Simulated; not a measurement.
### λ, α²F and ρ(T) of SrNiAg in the AlB2 type

It takes space group P-6m2 (No. 187, hexagonal). Conventional cell: a = 4.319 Å, b = 4.319 Å, c = 4.197 Å, α = 90.00°, β = 90.00°, γ = 120.00°. Sr has 6 Ag at 3.26 Å and 6 Ni at 3.26 Å nearest. Ag has 3 Ni at 2.49 Å and 6 Sr at 3.26 Å nearest. Nearest to Ni lie 3 Ag at 2.49 Å and 6 Sr at 3.26 Å. Farther neighbours are not listed.

```xyz
3
Lattice="4.3192 0.0000 0.0000 -2.1596 3.7405 0.0000 0.0000 0.0000 4.1969" Properties=species:S:1:pos:R:3 pbc="T T T"
Sr    0.0000    0.0000    0.0000
Ag    0.0000    2.4937    2.0985
Ni    2.1596    1.2468    2.0985
```

```yaml
method: DFT PBEsol, scalar-relativistic, plane waves, PAW; PAW set soft_1
program: unnamed code
settings_of_one_run: cutoff 420 eV, 9×9×6 k-mesh, Methfessel-Paxton occupations, smearing width 0.2 eV, 12×12×12 scattering mesh, 3×3×2 q-mesh, PAW set soft 1
cost: 9 runs, 22 min in all on 4 threads of Intel Xeon 6975P-C (Granite Rapids), shared host (the runs of this entry)
notes: The structure was built from a prototype and need not be the compound’s stable phase. This run has no spin polarisation, although Ni can carry a moment. The program’s warnings: eigensolver not converged. The resistivity is not converged: the component that moves most changes by 13 % between the two finest meshes at 300 K. The structure is a hand-built model. In the run quoted no mode is imaginary at the wavevectors of the 3×3×2 mesh; wavevectors off that mesh are interpolated. Only scattering by harmonic phonons counts; impurities, grain boundaries and thermal expansion are left out. The structure was built by hand as an ordered model, and its stability against other phases was not tested.
run: PBEsol, q 3×3×2, k 9×9×6, scattering 12×12×12
coupling_constant_lambda: 0.118
log_mean_phonon_energy_omega_log: 11.4 meV
states_at_the_fermi_level: 0.812 states/eV/spin/cell
resistivity_at_300_k: 6.65, 6.65, 19.6 μΩ cm (xx, yy, zz)
drude_plasma_energy: 4.49, 4.49, 3.00 eV (xx, yy, zz)
resistivity_times_mean_free_path: 12.5, 12.5, 33.8 × 10⁻¹⁶ Ω m² (xx, yy, zz)
hall_coefficient_at_300_k: -36, -36, -0.39 (field along x, y, z) × 10⁻¹¹ m³/C
change_between_its_two_finest_scattering_meshes: λ 11 %, resistivity at 300 K 13 %
time_of_that_run: 8.4 min
```

On the last rung that gave a resistivity at the base settings (q 3×3×2, k 9×9×6, scattering 12×12×12), SrNiAg in the AlB2 type has λ = 0.12 and a phonon-limited resistivity of 10.9 μΩ cm at 300 K.

[Logs are printed without paths, hosts, clocks, repeated set-up lines and the standing remarks that a program may print on its own settings, such as how far it seeks lower states.]

[Hosts, paths, dates, database ids (printed as entryN), source tags and the programs' standing remarks are cut or masked in the printed files.]
